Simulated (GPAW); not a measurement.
Entries from a set of simulations; values are calculated unless marked as measured.

## OH/Al(110): simulated STM images

The cell holds 7 atoms: 5 Al, 1 O and 1 H. Cell: a = 4.050 Å, b = 2.864 Å, c = 23.208 Å, α = 90.0°, β = 90.0°, γ = 90.0°. Vacuum lies along c.

```
method                              : GPAW, PAW setups; slab in vacuum (and 1 further level or step)
program                             : GPAW 26.7.0
settings of one run                 : mode pw, cutoff 500 eV, PBE, k mesh (8, 11), fermi-dirac smearing, smearing width 0.1 eV, nbands 200, dipole on, probe 5.8 Å, height 3 Å, STM (-2, -1, 1.5) V
cost                                : 3 runs, 26 min in all on 1 thread of Arm Neoverse V1, shared host (the runs of this entry)
notes                               : The images are of Tersoff-Hamann type: an s-wave tip, no tip-sample forces, heights closer than in a microscope. The in-plane lattice was kept as typed, which isn’t the functional’s own and leaves some strain; spin-orbit coupling and temperature are left out.
work function, upper and lower face : 2.395 and 4.282 eV
dipole along the normal             : 0.120 e Å
corrugation at -2 V                 : 0.0807 Å
corrugation at -1 V                 : 0.0976 Å
corrugation at 1.5 V                : 0.0907 Å
```

The corrugation at constant current is largest at -1 V, where the tip height varies by 0.098 Å over the cell. Negative sample bias images filled states, positive bias empty ones. The two faces differ by 1.9 eV, the step that the slab's dipole makes (e p/(ε0 A) gives 1.9 eV), so the dipole layer is needed.

[Logs are printed without paths, hosts, clocks, repeated set-up lines and the standing remarks that a program may print on its own settings, such as how far it seeks lower states.]

[Hosts, paths, dates, database ids (printed as entryN), source tags and the programs' standing remarks are cut or masked in the printed files.]
